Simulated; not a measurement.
**Ru(0001) / 4.0 Å vacuum / Rh(111) under bias**

How does Ru(0001) / 4.0 Å vacuum / Rh(111) conduct as the bias rises, and where does the voltage fall?

Program: an electronic-structure code. Level of theory: plane-wave DFT, PBE, PAW files; density and current solved under bias between two reservoirs (Landauer), atoms on ideal sites; PAW set soft_1. Results are calculated unless marked as measured.

## 1. Set-up

The cell holds 24 atoms: 12 Ru and 12 Rh. Cell: a = 2.706 Å, b = 2.706 Å, c = 65.408 Å, α = 90.0°, β = 90.0°, γ = 120.0°. It derives from Ru and Rh. Regions: left lead, 12 atoms (12 Ru); right lead, 12 atoms (12 Rh). Vacuum lies along c.

## 2. The bias sweep

The density is solved on a 8×8 mesh with one point along the slab's normal, since vacuum closes the cell; the transmission takes a finer 18×18 mesh, because tunnelling weighs small parts of the zone. The current is taken at 300 K, and the energy step of 0.036 eV resolves that Fermi function; the density is filled with the wider smearing of 0.1 eV, which the coarser mesh needs. The outer part of each lead acts as a reservoir. Both signs of the bias are run because the two electrodes differ.

input.yaml reads:

```yaml
crystal:
  lattice:
    - [2.7058, 0.0, 0.0]
    - [-1.3529, 2.3432915376, 0.0]
    - [0.0, 0.0, 65.4078939615]
  atoms:
    - { symbol: Ru, position: [0.3333333333, 0.6666666667, 0.1070207214] }
    - { symbol: Ru, position: [0.6666666667, 0.3333333333, 0.1397530091] }
    - { symbol: Ru, position: [0.3333333333, 0.6666666667, 0.1724852968] }
    - { symbol: Ru, position: [0.6666666667, 0.3333333333, 0.2052175844] }
    - { symbol: Ru, position: [0.3333333333, 0.6666666667, 0.2379498721] }
    - { symbol: Ru, position: [0.6666666667, 0.3333333333, 0.2706821597] }
    - { symbol: Ru, position: [0.3333333333, 0.6666666667, 0.3034144474] }
    - { symbol: Ru, position: [0.6666666667, 0.3333333333, 0.336146735] }
    - { symbol: Ru, position: [0.3333333333, 0.6666666667, 0.3688790227] }
    - { symbol: Ru, position: [0.6666666667, 0.3333333333, 0.4016113103] }
    - { symbol: Ru, position: [0.3333333333, 0.6666666667, 0.434343598] }
    - { symbol: Ru, position: [0.6666666667, 0.3333333333, 0.4670758856] }
    - { symbol: Rh, position: [0.3333333333, 0.6666666667, 0.5282305836] }
    - { symbol: Rh, position: [0.6666666667, 0.3333333333, 0.5613895559] }
    - { symbol: Rh, position: [0.0, 0.0, 0.5945485281] }
    - { symbol: Rh, position: [0.3333333333, 0.6666666667, 0.6277075004] }
    - { symbol: Rh, position: [0.6666666667, 0.3333333333, 0.6608664727] }
    - { symbol: Rh, position: [0.0, 0.0, 0.6940254449] }
    - { symbol: Rh, position: [0.3333333333, 0.6666666667, 0.7271844172] }
    - { symbol: Rh, position: [0.6666666667, 0.3333333333, 0.7603433895] }
    - { symbol: Rh, position: [0.0, 0.0, 0.7935023618] }
    - { symbol: Rh, position: [0.3333333333, 0.6666666667, 0.826661334] }
    - { symbol: Rh, position: [0.6666666667, 0.3333333333, 0.8598203063] }
    - { symbol: Rh, position: [0.0, 0.0, 0.8929792786] }
kpoints:
  mp_grid: { grid: [8, 8, 1] }
hamiltonian:
  xc: pbe
  pseudopotentials: { kind: paw, paw: { folder: soft_1 } }
scf:
  occupations: { method: fermi_dirac, width: 0.1 }
  max_iter: 80
output:
  current_voltage:
    leads: [[5, 7], [17, 18]]
    bias: [0.8, -0.8, 1.6, -1.6]
    kmesh: [18, 18]
    de: 0.036
    electrode_ends: [11, 12]
  write_potential: true
  write_density: true
  volumetric_format: npy
  elf: true
```

Run with:

```
dft run input.yaml --threads 4 --pin off --max-ram 15360MiB --backend cpu --events-out ev --progress --plain --runs-dir out
```

Numbers of over 12 decimals in the logs are rounded to 6 here.

The log of the run:

```text
Engine: dft, aarch64-unknown-linux-gnu
Pseudopotentials: kind: paw
Pseudopotential: Ru, paw, valence charge 16, recommended cutoff 420 eV (normal), soft_1/Ru.paw
Pseudopotential: Rh, paw, valence charge 17, recommended cutoff 420 eV (normal), soft_1/Rh.paw
Functional definition: PBE
  parameter kappa = 0.804
  parameter beta = 0.066725
  exchange = pbe_x(kappa = kappa, mu = beta*pi^2/3)
  correlation = pbe_c(beta = beta)
Crystal: 24 atoms, lattice volume = 414.717 Å³
Basis set: ecut = 420 eV, 8193 PW (Γ)
Bands: 238, of which v1, the nominal top of the filled ones, is band 198 counted from 1 (197 counted from 0)
Symmetry: 6 space group operations
Space group: P3m1 (ITA 156), of the structure as read, at distance tolerance 7.5e-5 Å
k-points: 10 of 64 (time reversal used)
Non-local potential: Ru, projectors of the file, l = 0: 3, l = 1: 2, l = 2: 2, l = 3: 1
Non-local potential: Rh, projectors of the file, l = 0: 3, l = 1: 2, l = 2: 2, l = 3: 1
PAW form: soft (Blöchl's): semilocal exchange-correlation on the pseudo side does not see the compensation charge
PAW one-centre angular grid: Ru, 590 points (default); XC on 64 Gauss nodes
PAW one-centre angular grid: Rh, 590 points (default); XC on 64 Gauss nodes
Initial wavefunctions: pseudopotential atomic-orbital guess
Functional: x = pbe(κ = 0.804, μ = 0.219515), c = pbe(β = 0.066725)
SCF iter   1: F=—  HF=-147390.179802 eV  |F-HF|=—  |Δ(HF+E_count)|=         —  Δρ=1.03e-1  dr2=3.43e2  ethr=3.10e-3  ⟨swp⟩=6.5  Hψ=8448  notcnv=0  defer=9
preconditioner: auto → LDOS  [metal: Δε(μ)=0.014 eV  Ē_g=5.502 eV  σ=0.100 eV  W_gap=0.04  n_scr=98 (ndim 8)  ℏωp=26.0 eV  f_vac=0.182  D(μ)=25.70/eV (n_scr^D=314)  β→1.0]
SCF iter   2: F=—  HF=-147394.345041 eV  |F-HF|=—  |Δ(HF+E_count)|=    4.17e0  Δρ=1.19e-1  dr2=2.00e2  ethr=3.10e-3  ⟨swp⟩=3.5  Hψ=6388  notcnv=0  defer=50
SCF iter   3: F=—  HF=-147376.992839 eV  |F-HF|=—  |Δ(HF+E_count)|=    1.74e1  Δρ=1.08e-2  dr2=2.08e0  ethr=3.10e-3  ⟨swp⟩=2.2  Hψ=5165  notcnv=0  defer=69
SCF iter   4: F=—  HF=-147376.869894 eV  |F-HF|=—  |Δ(HF+E_count)|=   1.23e-1  Δρ=3.85e-3  dr2=4.65e-1  ethr=5.24e-4  ⟨swp⟩=2.1  Hψ=3758  notcnv=0  defer=69
SCF iter   5: F=—  HF=-147376.847856 eV  |F-HF|=—  |Δ(HF+E_count)|=   2.20e-2  Δρ=1.40e-3  dr2=2.08e-1  ethr=1.17e-4  ⟨swp⟩=2.0  Hψ=3310  notcnv=0  defer=69
SCF iter   6: F=—  HF=-147376.847944 eV  |F-HF|=—  |Δ(HF+E_count)|=   8.82e-5  Δρ=4.89e-4  dr2=1.57e-2  ethr=5.24e-5  ⟨swp⟩=1.5  Hψ=2464  notcnv=0  defer=69
SCF iter   7: F=—  HF=-147376.848004 eV  |F-HF|=—  |Δ(HF+E_count)|=   5.97e-5  Δρ=2.35e-4  dr2=4.89e-4  ethr=3.97e-6  ⟨swp⟩=2.1  Hψ=3459  notcnv=0  defer=69
SCF iter   8: F=—  HF=-147376.847995 eV  |F-HF|=—  |Δ(HF+E_count)|=   9.11e-6  Δρ=5.57e-5  dr2=7.28e-4  ethr=1.23e-7  ⟨swp⟩=2.9  Hψ=4811  notcnv=0  defer=69
SCF iter   9: F=—  HF=-147376.847988 eV  |F-HF|=—  |Δ(HF+E_count)|=   6.73e-6  Δρ=3.15e-5  dr2=3.82e-5  ethr=1.23e-7  ⟨swp⟩=1.3  Hψ=2318  notcnv=0  defer=69
SCF iter  10: F=—  HF=-147376.848437 eV  |F-HF|=—  |Δ(HF+E_count)|=   4.49e-4  Δρ=1.14e-5  dr2=2.75e-6  ethr=9.65e-9  ⟨swp⟩=1.9  Hψ=3125  notcnv=0  defer=69
SCF iter  11: F=—  HF=-147376.848437 eV  |F-HF|=—  |Δ(HF+E_count)|=   4.74e-9  Δρ=3.56e-6  dr2=1.03e-7  ethr=6.95e-10  ⟨swp⟩=2.1  Hψ=3493  notcnv=0  defer=69
SCF iter  12: F=-147376.848437 eV  HF=-147376.848437 eV  |F-HF|=3.49e-8  |Δ(HF+E_count)|=   2.07e-9  Δρ=1.43e-6  dr2=4.23e-8  ethr=2.53e-11  ⟨swp⟩=10.3  Hψ=6356  notcnv=0
SCF 1 converged in 12 iterations: F = -147376.848437 eV  dr2 = 4.23e-8
  greatest PAW one-centre occupation: 1.000 electrons in one spin orbital (limit 2), on the Rh atom at site 21 (counted from 0), in its partial waves of l = 0
bias +0 V, iteration  1: dr2 2.96e-1 eV, mean Fermi level 17.0260 eV
bias +0 V, iteration  2: dr2 1.07e-2 eV, mean Fermi level 17.0291 eV
bias +0 V, iteration  3: dr2 4.22e-4 eV, mean Fermi level 17.0267 eV
bias +0 V, iteration  4: dr2 5.79e-5 eV, mean Fermi level 17.0283 eV
bias +0 V, iteration  5: dr2 5.42e-6 eV, mean Fermi level 17.0287 eV
bias +0 V, iteration  6: dr2 1.13e-6 eV, mean Fermi level 17.0288 eV
bias +0 V, iteration  7: dr2 2.06e-7 eV, mean Fermi level 17.0289 eV
bias +0 V, iteration  8: dr2 1.99e-8 eV, mean Fermi level 17.0290 eV
bias +0.8 V, iteration  1: dr2 1.93e3 eV, mean Fermi level 17.1616 eV
bias +0.8 V, iteration  2: dr2 4.20e2 eV, mean Fermi level 17.1252 eV
bias +0.8 V, iteration  3: dr2 2.26e1 eV, mean Fermi level 17.0631 eV
bias +0.8 V, iteration  4: dr2 1.35e-1 eV, mean Fermi level 17.0576 eV
bias +0.8 V, iteration  5: dr2 6.40e-3 eV, mean Fermi level 17.0592 eV
bias +0.8 V, iteration  6: dr2 1.52e-3 eV, mean Fermi level 17.0605 eV
bias +0.8 V, iteration  7: dr2 2.65e-4 eV, mean Fermi level 17.0599 eV
bias +0.8 V, iteration  8: dr2 4.28e-5 eV, mean Fermi level 17.0601 eV
bias +0.8 V, iteration  9: dr2 3.04e-6 eV, mean Fermi level 17.0601 eV
bias +0.8 V, iteration 10: dr2 2.06e-7 eV, mean Fermi level 17.0601 eV
bias +0.8 V, iteration 11: dr2 1.92e-8 eV, mean Fermi level 17.0601 eV
bias -0.8 V, iteration  1: dr2 2.49e0 eV, mean Fermi level 17.0048 eV
bias -0.8 V, iteration  2: dr2 3.66e-2 eV, mean Fermi level 17.0107 eV
bias -0.8 V, iteration  3: dr2 1.99e-2 eV, mean Fermi level 17.0109 eV
bias -0.8 V, iteration  4: dr2 4.68e-3 eV, mean Fermi level 17.0093 eV
bias -0.8 V, iteration  5: dr2 4.01e-4 eV, mean Fermi level 17.0088 eV
bias -0.8 V, iteration  6: dr2 1.04e-5 eV, mean Fermi level 17.0095 eV
bias -0.8 V, iteration  7: dr2 2.47e-5 eV, mean Fermi level 17.0098 eV
bias -0.8 V, iteration  8: dr2 4.68e-7 eV, mean Fermi level 17.0095 eV
bias -0.8 V, iteration  9: dr2 1.57e-7 eV, mean Fermi level 17.0095 eV
bias -0.8 V, iteration 10: dr2 3.09e-8 eV, mean Fermi level 17.0095 eV
bias +1.6 V, iteration  1: dr2 3.33e0 eV, mean Fermi level 17.0804 eV
bias +1.6 V, iteration  2: dr2 4.73e-1 eV, mean Fermi level 17.0856 eV
bias +1.6 V, iteration  3: dr2 1.69e-1 eV, mean Fermi level 17.0863 eV
bias +1.6 V, iteration  4: dr2 1.17e-2 eV, mean Fermi level 17.0839 eV
bias +1.6 V, iteration  5: dr2 4.98e-3 eV, mean Fermi level 17.0822 eV
bias +1.6 V, iteration  6: dr2 8.78e-4 eV, mean Fermi level 17.0831 eV
bias +1.6 V, iteration  7: dr2 2.23e-4 eV, mean Fermi level 17.0839 eV
bias +1.6 V, iteration  8: dr2 3.05e-5 eV, mean Fermi level 17.0834 eV
bias +1.6 V, iteration  9: dr2 3.64e-5 eV, mean Fermi level 17.0829 eV
bias +1.6 V, iteration 10: dr2 1.04e-5 eV, mean Fermi level 17.0830 eV
bias +1.6 V, iteration 11: dr2 5.03e-7 eV, mean Fermi level 17.0831 eV
bias +1.6 V, iteration 12: dr2 1.60e-8 eV, mean Fermi level 17.0831 eV
bias -1.6 V, iteration  1: dr2 2.56e1 eV, mean Fermi level 17.0126 eV
bias -1.6 V, iteration  2: dr2 9.22e-1 eV, mean Fermi level 17.0236 eV
bias -1.6 V, iteration  3: dr2 7.87e-1 eV, mean Fermi level 17.0237 eV
bias -1.6 V, iteration  4: dr2 7.49e-2 eV, mean Fermi level 17.0238 eV
bias -1.6 V, iteration  5: dr2 2.50e-2 eV, mean Fermi level 17.0190 eV
bias -1.6 V, iteration  6: dr2 6.07e-3 eV, mean Fermi level 17.0181 eV
bias -1.6 V, iteration  7: dr2 5.77e-4 eV, mean Fermi level 17.0189 eV
bias -1.6 V, iteration  8: dr2 2.64e-4 eV, mean Fermi level 17.0191 eV
bias -1.6 V, iteration  9: dr2 2.00e-5 eV, mean Fermi level 17.0191 eV
bias -1.6 V, iteration 10: dr2 4.21e-6 eV, mean Fermi level 17.0191 eV
bias -1.6 V, iteration 11: dr2 1.20e-6 eV, mean Fermi level 17.0191 eV
bias -1.6 V, iteration 12: dr2 5.78e-7 eV, mean Fermi level 17.0191 eV
bias -1.6 V, iteration 13: dr2 8.29e-8 eV, mean Fermi level 17.0191 eV
transmission: 152 of 1517 steps passed
transmission: 304 of 1517 steps passed
[...]
transmission: 1554 of 1554 steps passed
WARN: The output density's exchange-correlation potential varies sharply where the density is thin. Do not read a vacuum level from v_tot or v_xc, or from such a field of the output density. On a cell that repeats whose density bears no net charge and no dipole along the vacuum's axis use v_es (v_loc + v_h of the components); under efield.dipole_correction with no amplitude use v_es + v_field, which holds any externa [...]
SCF converged after 12 iterations
Free energy (F): -147376.848437 eV
Harris-Foulkes:  -147376.848437 eV  (|F-HF|=3.49e-8)
Internal energy: -147375.856409 eV  (E = F + TS)
E sigma→0 (E₀):  -147376.352423 eV
Entropy (-TS):   -0.992028 eV (-41.335 meV/atom)
Fermi energy:    17.022476 eV
--- Per-component energies (eV) ---
  E_band       = -3966.122834
  E_kinetic    = 11963.466500
  E_local      = -737936.829520  (includes V_loc(G=0)·N_el)
  E_nonlocal   = 8534.386291
  E_hartree    = 362993.788501
  E_xc         = -4457.364740
  E_vxc        = -5612.771083  (∫ρ·V_xc dr)
  E_paw        = -85259.408757  (= ΣΔE_a)
  E_vpaw       = -6901.910692  (= ΣTr[D̂ρ^β])
  E_aug_tail   = 0.008403  (compensation charges beyond the density's cutoff)
  E_ewald      = 296786.096913
  E_smearing   = -0.992028  (= −TS)
  E_closure    = 0.000000  (closes the sum)
  Σ components = -147376.848437   (vs F -147376.848437, Δ=0.00e0)
--- Band table (eV; the first three rows and the last of 10) ---
  k-point 0: bands = [... 194 lower, 15.9967, 15.9967, 16.0211, 16.0211, 16.0343, 16.0343, 16.1877, 16.1877, ... 36 higher]
  k-point 1: bands = [... 194 lower, 15.6559, 15.6925, 15.8281, 15.8493, 15.9129, 15.9778, 16.0289, 16.0580, ... 36 higher]
  k-point 2: bands = [... 194 lower, 16.1542, 16.1742, 16.2344, 16.3059, 16.3105, 16.3896, 16.4272, 16.4553, ... 36 higher]
  k-point 9: bands = [... 194 lower, 17.2488, 17.3740, 17.3757, 17.4700, 17.4806, 17.5082, 17.5995, 17.6111, ... 36 higher]
--- Current–voltage curve ---
  leads      : [5, 7] from 7.00 to 30.55 and [17, 18] from 34.55 to 58.41 Å, reservoirs outside 21.99 and 43.23
  electrodes : end at 30.55 and 34.55 Å
  density    : 254 bands, filled at a thermal energy of 1.000e-1 eV; current at 300 K
  bias (V)   current (A)   every other point   every other energy   edges, levels   drop (V)   electrons moved   misfit (meV)   iterations
        +0      0.0000e0            0.0000e0             0.0000e0        0.0000e0     +0.000            0.00e0           66.1   8
      +0.8     1.6792e-5           1.5278e-5            1.6798e-5       3.2597e-8     +0.594           7.26e-3           88.4   11
      -0.8    -1.6591e-5          -1.6604e-5           -1.6593e-5       9.2382e-8     -0.657          -6.42e-3           56.2   10
      +1.6     2.6505e-5           2.3463e-5            2.6510e-5       1.8072e-7     +1.294           1.66e-2          131.2   12
      -1.6    -3.2578e-5          -3.2261e-5           -3.2599e-5       1.5625e-7     -1.341          -1.82e-2           55.8   13
  At 0 V the conductance is 2.2666e-5 S, 3.5748e14 S/m².
```

Wall time 19 min (4 threads of Arm Neoverse V1, shared host); peak memory 3 GiB.

Numbers from this step:

* free energy: -147376.8484 eV
* energy at zero smearing: -147376.3524 eV
* Fermi energy: 17.02 eV
* conductance at 0 V: 3.57e14 S/m²
* conductance at 0 V per cell: 0.2925 G₀
* current at 0.8 V: 1.68e-5 A
* voltage drop at 0.8 V: 0.5942 V
* current at -0.8 V: -1.66e-5 A
* voltage drop at -0.8 V: -0.6571 V
* current at 1.6 V: 2.65e-5 A
* voltage drop at 1.6 V: 1.294 V
* current at -1.6 V: -3.26e-5 A
* voltage drop at -1.6 V: -1.341 V
* cell area: 6.340 Å²
* I/V at the lowest positive bias, per cell: 0.2709 G₀

Cell area 6.340 Å². Current through one cell, I against bias:

| bias (V) | current through one cell, I (μA) |
| --- | --- |
| -1.60 | -32.6 |
| -0.80 | -16.6 |
| 0.00 | 0 |
| 0.80 | 16.8 |
| 1.60 | 26.5 |

Curves for up to five of the biases; the window between the two Fermi levels is ±V/2. Table of transmission per spin, zone mean by energy, zero at the mean Fermi level; read off at these points:

| energy (eV) | 0 V | 0.8 V | -0.8 V | 1.6 V | -1.6 V |
| --- | --- | --- | --- | --- | --- |
| -1.080 | - | - | - | 0.252 | 0.175 |
| -1.008 | - | - | - | 0.242 | 0.196 |
| -0.900 | - | - | - | 0.177 | 0.162 |
| -0.828 | - | - | - | 0.191 | 0.179 |
| -0.720 | - | - | - | 0.204 | 0.207 |
| -0.648 | - | 0.226 | 0.233 | 0.151 | 0.233 |
| -0.576 | - | 0.250 | 0.220 | 0.216 | 0.256 |
| -0.468 | - | 0.208 | 0.228 | 0.212 | 0.216 |
| -0.396 | - | 0.298 | 0.252 | 0.218 | 0.223 |
| -0.288 | 0.246 | 0.294 | 0.279 | 0.230 | 0.217 |
| -0.216 | 0.245 | 0.275 | 0.274 | 0.210 | 0.225 |
| -0.144 | 0.254 | 0.287 | 0.257 | 0.250 | 0.280 |
| -0.036 | 0.294 | 0.260 | 0.269 | 0.264 | 0.259 |
| 0.000 | 0.299 | 0.241 | 0.260 | 0.240 | 0.234 |
| 0.036 | 0.295 | 0.248 | 0.269 | 0.233 | 0.239 |
| 0.144 | 0.280 | 0.295 | 0.283 | 0.236 | 0.255 |
| 0.216 | 0.233 | 0.253 | 0.334 | 0.188 | 0.277 |
| 0.288 | 0.254 | 0.278 | 0.269 | 0.202 | 0.341 |
| 0.396 | - | 0.210 | 0.299 | 0.174 | 0.304 |
| 0.468 | - | 0.194 | 0.253 | 0.209 | 0.324 |
| 0.576 | - | 0.220 | 0.303 | 0.224 | 0.291 |
| 0.648 | - | 0.213 | 0.348 | 0.203 | 0.316 |
| 0.720 | - | - | - | 0.183 | 0.331 |
| 0.828 | - | - | - | 0.208 | 0.311 |
| 0.900 | - | - | - | 0.222 | 0.288 |
| 1.008 | - | - | - | 0.234 | 0.290 |
| 1.080 | - | - | - | 0.216 | 0.306 |

The open channels of the leads at 0 V, zone mean by energy, zero at the Fermi level:

| energy (eV) | channels left | channels right |
| --- | --- | --- |
| -0.288 | 1.34 | 1.74 |
| -0.252 | 1.34 | 1.72 |
| -0.216 | 1.38 | 1.65 |
| -0.180 | 1.41 | 1.63 |
| -0.144 | 1.52 | 1.70 |
| -0.108 | 1.45 | 1.67 |
| -0.072 | 1.45 | 1.61 |
| -0.036 | 1.43 | 1.74 |
| 0.000 | 1.41 | 1.80 |
| 0.036 | 1.41 | 1.80 |
| 0.072 | 1.41 | 1.91 |
| 0.108 | 1.41 | 1.94 |
| 0.144 | 1.40 | 1.94 |
| 0.180 | 1.28 | 1.94 |
| 0.216 | 1.30 | 1.98 |
| 0.252 | 1.30 | 1.91 |
| 0.288 | 1.27 | 2.07 |

The Hartree potential energy less that at 0 V, planar mean by z:

| z (Å) | 0.8 V (eV) | -0.8 V (eV) | 1.6 V (eV) | -1.6 V (eV) |
| --- | --- | --- | --- | --- |
| 0.0 | 0.0374 | -0.0285 | 0.0706 | -0.0250 |
| 2.5 | 0.227 | -0.217 | 0.449 | -0.402 |
| 5.0 | 0.404 | -0.391 | 0.802 | -0.753 |
| 7.5 | 0.429 | -0.419 | 0.851 | -0.810 |
| 10.0 | 0.428 | -0.416 | 0.849 | -0.806 |
| 12.5 | 0.415 | -0.404 | 0.832 | -0.784 |
| 15.0 | 0.394 | -0.388 | 0.803 | -0.758 |
| 17.5 | 0.359 | -0.363 | 0.751 | -0.722 |
| 20.0 | 0.326 | -0.351 | 0.697 | -0.695 |
| 22.5 | 0.277 | -0.323 | 0.608 | -0.660 |
| 25.0 | 0.239 | -0.287 | 0.538 | -0.624 |
| 27.5 | 0.219 | -0.232 | 0.501 | -0.569 |
| 30.0 | 0.261 | -0.270 | 0.580 | -0.645 |
| 32.5 | -0.0850 | 0.0395 | -0.180 | -0.0671 |
| 35.0 | -0.320 | 0.310 | -0.669 | 0.582 |
| 37.5 | -0.310 | 0.320 | -0.669 | 0.647 |
| 40.0 | -0.307 | 0.313 | -0.670 | 0.626 |
| 42.5 | -0.313 | 0.326 | -0.678 | 0.661 |
| 45.0 | -0.333 | 0.343 | -0.703 | 0.700 |
| 47.5 | -0.349 | 0.363 | -0.727 | 0.751 |
| 50.0 | -0.357 | 0.366 | -0.731 | 0.764 |
| 52.5 | -0.357 | 0.367 | -0.729 | 0.770 |
| 55.0 | -0.362 | 0.374 | -0.736 | 0.781 |
| 57.5 | -0.367 | 0.378 | -0.743 | 0.787 |
| 60.0 | -0.350 | 0.362 | -0.707 | 0.756 |
| 62.5 | -0.183 | 0.191 | -0.368 | 0.414 |
| 65.0 | 0.00650 | 0.00231 | 0.00906 | 0.0366 |

ELF in the ca plane at fractional y = 0.333, with atoms of Ru and Rh within 0.2 Å of it. It is the smooth field of the valence electrons, not physical close to the nuclei.

Values, 5 rows by 16 columns, each cell a mean:
```
0.28 0.49 0.40 0.27 0.27 0.42 0.50 0.13 0.11 0.23 0.23 0.34 0.57 0.26 0.24 0.21
0.29 0.54 0.46 0.29 0.29 0.46 0.55 0.14 0.12 0.25 0.27 0.41 0.70 0.29 0.25 0.19
0.28 0.48 0.39 0.28 0.28 0.41 0.49 0.13 0.11 0.24 0.24 0.33 0.56 0.26 0.23 0.21
0.27 0.29 0.28 0.31 0.31 0.27 0.30 0.18 0.11 0.27 0.33 0.23 0.26 0.24 0.36 0.24
0.27 0.28 0.28 0.30 0.30 0.27 0.29 0.18 0.11 0.27 0.32 0.23 0.26 0.24 0.36 0.24
```
Columns run along c (16.0 Å, from fractional 0.38 to 0.62 of the cell), rows up along a (2.7 Å). Atoms in or near the plane, at fractional coordinates: Ru at (0.40, 0.67), Ru at (0.47, 0.67), Rh at (0.56, 0.67).

(Part 1 of 2 ends here.)

[Logs are printed without paths, hosts, clocks, repeated set-up lines and the standing remarks that a program may print on its own settings, such as how far it seeks lower states.]

[Hosts, paths, dates, database ids (printed as entryN), source tags and the programs' standing remarks are cut or masked in the printed files.]
